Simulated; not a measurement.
## PbC (model cell, started as NiAs type): phonon inputs changed

Aim: a phonon run on PbC (model cell, started as NiAs type) at the usual settings, then tests of other inputs against it.

Calculated with an electronic-structure code; DFT PBEsol, scalar-relativistic, plane waves, PAW.

The structure was built from a prototype and need not be the compound's stable phase.

## Step 1: The starting structure

The structure is hexagonal, space group P6_3/mmc (No. 194). The conventional cell has a = 3.493 Å, b = 3.493 Å, c = 6.240 Å, α = 90.00°, β = 90.00°, γ = 120.00°. Nearest to Pb lie 6 C at 2.55 Å. Nearest to C lie 6 Pb at 2.55 Å. Farther neighbours are not listed.

## Step 2: Modes at Γ

The cell comes from relaxations at this level that are not shown. The zone centre comes first: it holds the modes that light can see, as far as symmetry allows. No field response is asked, since the mesh shows no gap.

Input file input.yaml:

```yaml
crystal:
  lattice:
    - [3.4934074506, 0.0, 0.0]
    - [-1.7467037253, 3.025379598, 0.0]
    - [0.0, 0.0, 6.2396144633]
  atoms:
    - { symbol: Pb, position: [0.0, 0.0, 0.0] }
    - { symbol: Pb, position: [0.0, 0.0, 0.5] }
    - { symbol: C, position: [0.3333333333, 0.6666666667, 0.25] }
    - { symbol: C, position: [0.6666666667, 0.3333333333, 0.75] }
kpoints:
  mp_grid: { grid: [12, 12, 6] }
hamiltonian:
  xc: pbesol
scf:
  occupations: { method: methfessel_paxton, width: 0.15 }
output:
  eigenvalues: true
phonons:
  method: dfpt
```

On the command line:

```sh
$ dft run input.yaml --threads 4 --pin off --max-ram 7168MiB --backend cpu --events-out ev --progress --plain --runs-dir out
```

Numbers of over 12 decimals in the logs are rounded to 6 here.

The log of the run:

```text
Engine: dft, aarch64-unknown-linux-gnu
Pseudopotentials: kind: paw
Pseudopotential: Pb, paw, valence charge 14, recommended cutoff 420 eV (normal), Pb.paw
Pseudopotential: C, paw, valence charge 4, recommended cutoff 420 eV (normal), C.paw
Functional definition: PBEsol
  exchange = pbesol_x
  correlation = pbesol_c
Crystal: 4 atoms, lattice volume = 65.946 Å³
Basis set: ecut = 420 eV, 1287 PW (Γ), exchange–correlation on 48×48×96 points (8 copies of the dense FFT grid, shifted against one another)
Bands: 22, of which v1, the nominal top of the filled ones, is band 18 counted from 1 (17 counted from 0)
Symmetry: 24 space group operations
k-points: 242 of 864 (irreducible under 2 space group operations, time reversal used)
Non-local potential: Pb, projectors of the file, l = 0: 2, l = 1: 2, l = 2: 2, l = 3: 2
Non-local potential: C, projectors of the file, l = 0: 2, l = 1: 2, l = 2: 1
PAW form: soft (Blöchl's): semilocal exchange-correlation on the pseudo side does not see the compensation charge
PAW frozen core: Pb, regenerated for the run's functional, and the local potential with it (the file was generated under x = pbe(κ = 0.804, μ = 0.219515), c = pbe(β = 0.066725))
PAW frozen core: C, regenerated for the run's functional, and the local potential with it (the file was generated under x = pbe(κ = 0.804, μ = 0.219515), c = pbe(β = 0.066725))
PAW one-centre angular grid: Pb, 590 points (default); XC on 64 Gauss nodes
PAW one-centre angular grid: C, 110 points (default); XC on 64 Gauss nodes
Initial density: superposition of atomic densities (neutral atoms: chi_scale 0, normalization atom), corrected by the library's trained network
Initial wavefunctions: pseudopotential atomic-orbital guess
Functional: x = pbesol(κ = 0.804, μ = 0.123457), c = pbesol(β = 0.046)
SCF iter   1: F=—  HF=-23995.582503 eV  |F-HF|=—  |Δ(HF+E_count)|=         —  Δρ=1.22e-2  dr2=1.38e-1  ethr=1.77e-3  ⟨swp⟩=5.5  Hψ=25491  notcnv=0
preconditioner: auto → Kerker (q_TF=auto, 2.466 Å⁻¹)  [metal: Δε(μ)=0.031 eV  Ē_g=14.572 eV  σ=0.150 eV  W_gap=0.17  n_scr=22 (ndim 8)  ℏωp=27.4 eV  f_vac=0.000  D(μ)=2.33/eV (n_scr^D=22)]
SCF iter   2: F=—  HF=-23995.552464 eV  |F-HF|=—  |Δ(HF+E_count)|=   3.00e-2  S|Δr|=    0.00e0  Δρ=5.72e-3  dr2=3.20e-2  ethr=3.84e-4  ⟨swp⟩=1.1  Hψ=7281  notcnv=0
SCF iter   3: F=—  HF=-23995.543948 eV  |F-HF|=—  |Δ(HF+E_count)|=   8.52e-3  S|Δr|=    0.00e0  Δρ=7.76e-4  dr2=3.81e-4  ethr=8.89e-5  ⟨swp⟩=2.0  Hψ=6719  notcnv=0
SCF iter   4: F=—  HF=-23995.543983 eV  |F-HF|=—  |Δ(HF+E_count)|=   3.46e-5  S|Δr|=    0.00e0  Δρ=1.75e-4  dr2=2.63e-5  ethr=1.06e-6  ⟨swp⟩=2.0  Hψ=7035  notcnv=0
SCF iter   5: F=—  HF=-23995.543989 eV  |F-HF|=—  |Δ(HF+E_count)|=   6.40e-6  S|Δr|=    0.00e0  Δρ=5.95e-5  dr2=3.22e-6  ethr=7.30e-8  ⟨swp⟩=2.1  Hψ=6348  notcnv=0
SCF iter   6: F=—  HF=-23995.543989 eV  |F-HF|=—  |Δ(HF+E_count)|=   1.55e-7  S|Δr|=    0.00e0  Δρ=1.00e-5  dr2=8.78e-8  ethr=8.94e-9  ⟨swp⟩=2.1  Hψ=6700  notcnv=0
SCF iter   7: F=—  HF=-23995.543989 eV  |F-HF|=—  |Δ(HF+E_count)|=   3.30e-9  S|Δr|=    0.00e0  Δρ=2.11e-6  dr2=2.59e-9  ethr=2.44e-10  ⟨swp⟩=2.5  Hψ=8773  notcnv=0
SCF iter   8: F=—  HF=-23995.543989 eV  |F-HF|=—  |Δ(HF+E_count)|=  6.29e-10  S|Δr|=    0.00e0  Δρ=3.66e-7  dr2=6.80e-11  ethr=7.19e-12  ⟨swp⟩=2.3  Hψ=8150  notcnv=0
SCF iter   9: F=-23995.543989 eV  HF=-23995.543989 eV  |F-HF|=3.64e-12  |Δ(HF+E_count)|=  5.09e-11  S|Δr|=    0.00e0  Δρ=6.40e-8  dr2=2.51e-12  ethr=1.00e-12  ⟨swp⟩=8.1  Hψ=31732  notcnv=0
SCF 1 converged in 9 iterations: F = -23995.543989 eV  dr2 = 2.51e-12
  greatest PAW one-centre occupation: 0.981 electrons in one spin orbital (limit 2), on the Pb atom at site 1 (counted from 0), in its partial waves of l = 2
DFPT response loops at Γ: preconditioner auto → Kerker (q_TF=auto, 2.466 Å⁻¹) (partly filled bands, converged f_vac=0.000); β = 1.00, the filter's whole step (`scf.mixing.beta` (0.50) is not read by the response loops under this deck's `scf.mixing.preconditioner`; to damp them name `kerker` or `kerker_dos`, under which they read `scf.mixing.beta`, and type it under 1.00, their step now; both keys bind the ground state too); Broyden in place of MSR1
SCF converged after 9 iterations
Stability not checked: this state was not tested for a lower state beside it, because cold or Methfessel-Paxton smearing, or corrected tetrahedra, fill the levels in a way that the test cannot read (fill_not_monotonic; see scf.lower_state_search)
Free energy (F): -23995.543989 eV
Harris-Foulkes:  -23995.543989 eV  (|F-HF|=3.64e-12)
Internal energy: -23995.543609 eV  (E = F + TS)
E sigma→0 (E₀):  -23995.543894 eV
Entropy (-TS):   -0.000381 eV (-0.095 meV/atom)
Fermi energy:    11.835327 eV
Step filling:    the computed levels leave a gap of 0.0000 eV = 0.0 smearing widths at the electron count; against every level under it full and every level over it empty, smearing changes F+E_penalty+E_count by +0.671 meV and its σ→0 estimate by +0.766 meV
--- Per-component energies (eV) ---
  E_band       = 10.784069
  E_kinetic    = 744.220260
  E_local      = -1963.196320  (includes V_loc(G=0)·N_el)
  E_nonlocal   = 761.949086
  E_hartree    = 769.462307
  E_xc         = -528.825755
  E_vxc        = -378.640805  (∫ρ·V_xc dr)
  E_paw        = -20706.791376  (= ΣΔE_a)
  E_vpaw       = -692.472821  (= ΣTr[D̂ρ^β])
  E_aug_tail   = 0.000107  (compensation charges beyond the density's cutoff)
  E_ewald      = -3072.528351
  E_core_change = 0.166434  (= ΣΔE_core)
  E_smearing   = -0.000381  (= −TS)
  E_closure    = -0.000000  (closes the sum)
  Σ components = -23995.543989   (vs F -23995.543989, Δ=0.00e0)
--- Band table (eV; the first three rows and the last of 242) ---
  k-point 0: bands = [... 14 lower, 10.7257, 11.5882, 11.5882, 12.5203, 12.5203, 14.4016, 16.3947, 18.2829]
  k-point 1: bands = [... 14 lower, 11.6390, 11.6529, 11.6529, 12.4612, 12.4612, 14.3685, 16.4097, 18.3365]
  k-point 2: bands = [... 14 lower, 11.8291, 11.8291, 12.2969, 12.2969, 12.7017, 14.1401, 16.6203, 18.2272]
  k-point 241: bands = [... 14 lower, 8.1721, 8.1721, 10.6064, 10.6064, 13.0530, 13.0530, 15.2937, 15.2937]
--- Phonons (Γ-DFPT): 4 representative perturbations + reference, on 242 of 864 k-points (Σ response iterations 13) ---
  k mesh reduced under 2 symmetry operations, with k and −k counted as one. Each operation leaves every solved perturbation unchanged. A smaller set is not used because it would not reduce the number of displacements times k-points to solve
  ASR residual: 2.172e-5 → 0.000e0 eV/Å²; symmetrization residual: 2.903e-6 eV/Å²
  ASR residual per site (eV/Å²): 8.69e-6 8.69e-6 2.17e-5 2.17e-5
  Γ frequencies (cm⁻¹): 0.00 0.00 0.00 28.24 28.24 148.52 161.23 252.24 252.24 257.77 258.02 258.02
  non-analytic LO–TO correction: not included (Born effective charges unavailable; polar crystals: no LO–TO splitting at Γ)
```

Run time: 41 s. Hardware: 4 threads of Arm Neoverse V2, shared host; peak memory 1.4 GiB; 2.5 min of CPU time.

In the SCF lines HF is the Harris–Foulkes energy and dr2 the Hartree energy of the density residual, in eV; the loop may stop once dr2 is under the threshold and the program's other checks hold. Hψ counts applications of the Hamiltonian.

Numbers from this step:

```yaml
volume_per_atom: 16.49 Å³
gap_on_the_k_mesh: 0 eV
sum_rule_residual_before_enforcement: 2.17e-5 eV/Å²
point_group: 6/mmm
highest_optical_mode_at_the_zone_centre_no_lo_to_term: 258.0 cm⁻¹
lowest_optical_zone_centre_mode: 28.24 cm⁻¹
```

Patterns of degenerate modes are one choice out of their space. Modes at Γ, with each element's share of the kinetic energy:

| mode | frequency (cm⁻¹) | symmetry | Pb % | C % |
| --- | --- | --- | --- | --- |
| 1 | 0.0 | acoustic | 95 | 5 |
| 2 | 0.0 | acoustic | 95 | 5 |
| 3 | 0.0 | acoustic | 95 | 5 |
| 4 | 28.2 | E2u | 100 | 0 |
| 5 | 28.2 | E2u | 100 | 0 |
| 6 | 148.5 | B2u | 100 | 0 |
| 7 | 161.2 | A2u | 5 | 95 |
| 8 | 252.2 | E1u | 5 | 95 |
| 9 | 252.2 | E1u | 5 | 95 |
| 10 | 257.8 | B1g | 0 | 100 |
| 11 | 258.0 | E2g | 0 | 100 |
| 12 | 258.0 | E2g | 0 | 100 |

Displacements in mode 5 (28.2 cm⁻¹), the largest set to 1:
```
Pb1  0.00  1.00  0.00
Pb2  0.00 -1.00  0.00
C3   0.00  0.00  0.00
C4   0.00  0.00  0.00
```

Displacements in mode 7 (161.2 cm⁻¹), the largest set to 1:
```
Pb1  0.00  0.00 -0.06
Pb2  0.00  0.00 -0.06
C3   0.00  0.00  1.00
C4   0.00  0.00  1.00
```

Before it was imposed, the acoustic sum rule was missed by 2.2e-5 eV/Å². Small misses are needed for a sound result but don't prove that mesh and cutoff are converged. The lowest optical mode is real, 28.2 cm⁻¹.

## Step 3: Response at finite wavevector

The mesh has a single point along some directions, so zone-edge points there are not solved. Linear response on a 3×3×1 q mesh gives force constants as far as a supercell of that size would.

Edit input.yaml of step 2 so:

```diff
@@ -20 +20,9 @@
   method: dfpt
+  qmesh: [3, 3, 1]
+  temperatures: { t_max: 1000, t_step: 50 }
+  qpath:
+    path:
+      - [[0.0, 0.0, 0.0], [0.5, 0.0, 0.0], [0.33333333, 0.33333333, 0.0], [0.0, 0.0, 0.0], [0.0, 0.0, 0.5], [0.5, 0.0, 0.5], [0.33333333, 0.33333333, 0.5], [0.0, 0.0, 0.5]]
+      - [[0.5, 0.0, 0.5], [0.5, 0.0, 0.0]]
+      - [[0.33333333, 0.33333333, 0.5], [0.33333333, 0.33333333, 0.0]]
+    npoints: 10
```

The log of the run:

```text
[...]
Crystal: 4 atoms, lattice volume = 65.946 Å³
Basis set: ecut = 420 eV, 1287 PW (Γ), exchange–correlation on 48×48×96 points (8 copies of the dense FFT grid, shifted against one another)
Bands: 22, of which v1, the nominal top of the filled ones, is band 18 counted from 1 (17 counted from 0)
Symmetry: 24 space group operations
k-points: 76 of 864
[...]
SCF iter   1: F=—  HF=-23995.582484 eV  |F-HF|=—  |Δ(HF+E_count)|=         —  Δρ=1.22e-2  dr2=1.38e-1  ethr=1.77e-3  ⟨swp⟩=5.6  Hψ=8037  notcnv=0
[...]
SCF iter   9: F=-23995.543989 eV  HF=-23995.543989 eV  |F-HF|=7.28e-12  |Δ(HF+E_count)|=  2.91e-11  S|Δr|=    0.00e0  Δρ=6.29e-8  dr2=2.48e-12  ethr=1.00e-12  ⟨swp⟩=8.1  Hψ=9903  notcnv=0
SCF 1 converged in 9 iterations: F = -23995.543989 eV  dr2 = 2.48e-12
[...]
phonons: the bands overlap, so this run is a metal and interpolates without the dipole-dipole term. If the crystal is really an insulator or semiconductor, its LO-TO splitting is missing
NSCF: frozen V_eff on 76 k-points
[...]
DFPT response loops at q = (0, 0, 0) (fractional): preconditioner auto → Kerker (q_TF=auto, 2.466 Å⁻¹) (partly filled bands, converged f_vac=0.000); β = 1.00, the filter's whole step (`scf.mixing.beta` (0.50) is not read by the response loops under this deck's `scf.mixing.preconditioner`; to damp them name `kerker` or `kerker_dos`, under which they read `scf.mixing.beta`, and type it under 1.00, their step now; both keys bind the ground state too); Broyden in place of MSR1
[...]
SCF converged after 9 iterations
[...]
Free energy (F): -23995.543989 eV
[...]
Internal energy: -23995.543609 eV  (E = F + TS)
E sigma→0 (E₀):  -23995.543894 eV
Entropy (-TS):   -0.000381 eV (-0.095 meV/atom)
Fermi energy:    11.835327 eV
[...]
--- Band table (eV; the first three rows and the last of 76) ---
  k-point 0: bands = [... 14 lower, 10.7257, 11.5882, 11.5882, 12.5203, 12.5203, 14.4016, 16.3947, 18.2829]
  k-point 1: bands = [... 14 lower, 11.6390, 11.6529, 11.6529, 12.4612, 12.4612, 14.3685, 16.4097, 18.3365]
  k-point 2: bands = [... 14 lower, 11.8291, 11.8291, 12.2969, 12.2969, 12.7017, 14.1401, 16.6203, 18.2272]
  k-point 75: bands = [... 14 lower, 7.4386, 7.4386, 11.6462, 11.6462, 12.3675, 12.3675, 14.3626, 14.3626]
--- Phonons (Γ-DFPT): 4 representative perturbations + reference (Σ response iterations 13) ---
  ASR residual: 2.549e-5 → 0.000e0 eV/Å²; symmetrization residual: 1.862e-6 eV/Å²
  ASR residual per site (eV/Å²): 4.88e-6 4.88e-6 2.55e-5 2.55e-5
[...]
--- Phonons (arbitrary-q DFPT): 3 irreducible q on the 3×3×1 mesh ---
  q = [0.0000, 0.0000, 0.0000] (star 1, of the zone-centre solve; hermiticity 4.16e-7, symmetrization 4.38e-12): -0.00 0.00 0.00 28.24 28.24 148.52 161.23 252.24 252.24 257.77 258.02 258.02
  q = [0.0000, 0.3333, 0.0000] (star 6, 6 solved perturbations in 2340 linear systems a pass and spin channel, the states on 468 of 864 k-point pairs; hermiticity 5.16e-7, symmetrization 5.53e-9): 24.20 57.35 59.51 92.27 111.58 130.33 142.06 267.53 279.19 293.54 305.53 338.75
[...]
sum rule: each row above includes the acoustic sum rule's correction from the zone centre's row sums; it moved no ω² by more than (0.76 cm⁻¹)²
  mesh force constants: q→R imaginary residual 0.00e0; ASR residual 2.549e-5 → 0.000e0 eV/Å²; symmetrization residual 5.329e-15 eV/Å²
  interpolated dispersion: 93 rows × 12 modes
  density of states and harmonic sums: on the 21×21×10 q-mesh, interpolated from the force constants of a 3×3×1 supercell (no non-analytic term)
  largest difference from the sums on the solved wave vectors: F 1.49e-2 eV, S 4.35e-5 and C_V 2.87e-5 eV/K
  zero-point energy: 0.131528 eV/cell   skipped modes (ω ≤ 0): 3   left out of the sums: 5.67e-5 of the cell's modes: C_V's classical limit lies that fraction below 3 k_B per atom; for a crystal, a wire or a layer, F and S can be off by more, and a phonons.interpolated_qmesh denser along its periods is the remedy for the sampling
```

Elapsed: 2.5 min, on 4 threads; peak memory 1.8 GiB; 9.8 min of CPU time.

Numbers from this step:

* sum-rule residual before enforcement: 2.55e-5 eV/Å²
* lowest mode on the q mesh (acoustic modes at Γ apart): 19.62 cm⁻¹
* highest frequency at a solved wavevector (no LO-TO term at Γ): 342.4 cm⁻¹

Frequencies (cm⁻¹) solved at each irreducible wavevector; negative means imaginary. Frequencies by wavevector, by row:

| q in reciprocal lattice units | star | mode 1 | mode 2 | mode 3 | mode 4 | mode 10 | mode 11 | mode 12 |
| --- | --- | --- | --- | --- | --- | --- | --- | --- |
| 0 0 0 | 1 | 0 | 0 | 0 | 28.2 | 257.8 | 258 | 258 |
| 0 0.3333 0 | 6 | 24.2 | 57.4 | 59.5 | 92.3 | 293.5 | 305.5 | 338.8 |
| 0.3333 0.3333 0 | 2 | 19.6 | 90 | 90 | 102.5 | 324.2 | 342.4 | 342.4 |

Symmetry leaves 3 wavevectors to solve. The lowest mode among them, the acoustic zeros apart, lies at q = (0.333, 0.333, 0) and is real, 19.6 cm⁻¹.

## Step 4: Test: finite displacements in the unit cell alone

The change under test: finite displacements in the unit cell alone. Against the base run the input also has a cap on SCF iterations.

input.yaml, the sections that differ from step 3:

```yaml
scf:
  occupations: { method: methfessel_paxton, width: 0.15 }
  max_iter: 100
phonons:
  method: fd
# crystal, kpoints, hamiltonian, output: as in step 3
```

The log of the run:

```text
Error: invalid value for `phonons.supercell`: required by the finite-displacement method on a deck with neither qmesh nor qpoints — the diagonal repeat sets the real-space truncation of the force constants; set supercell: [n1, n2, n3], or qmesh: [n1, n2, n3] to solve the wavevectors of that mesh each in its own smallest supercell, or method: dfpt for the supercell-free response
```

It took 0.01 s on 4 threads; peak memory 0.18 GiB.

The input was rejected at the start.

The program's message: “Error: invalid value for `phonons.supercell`: required by the finite-displacement method on a deck with neither qmesh nor qpoints — the diagonal repeat sets the real-space truncation of the force cons …”

The fault put into the input: finite displacements without a supercell.

[end of part 1 of 2]

[Logs are printed without paths, hosts, clocks, repeated set-up lines and the standing remarks that a program may print on its own settings, such as how far it seeks lower states.]

[Hosts, paths, dates, database ids (printed as entryN), source tags and the programs' standing remarks are cut or masked in the printed files.]
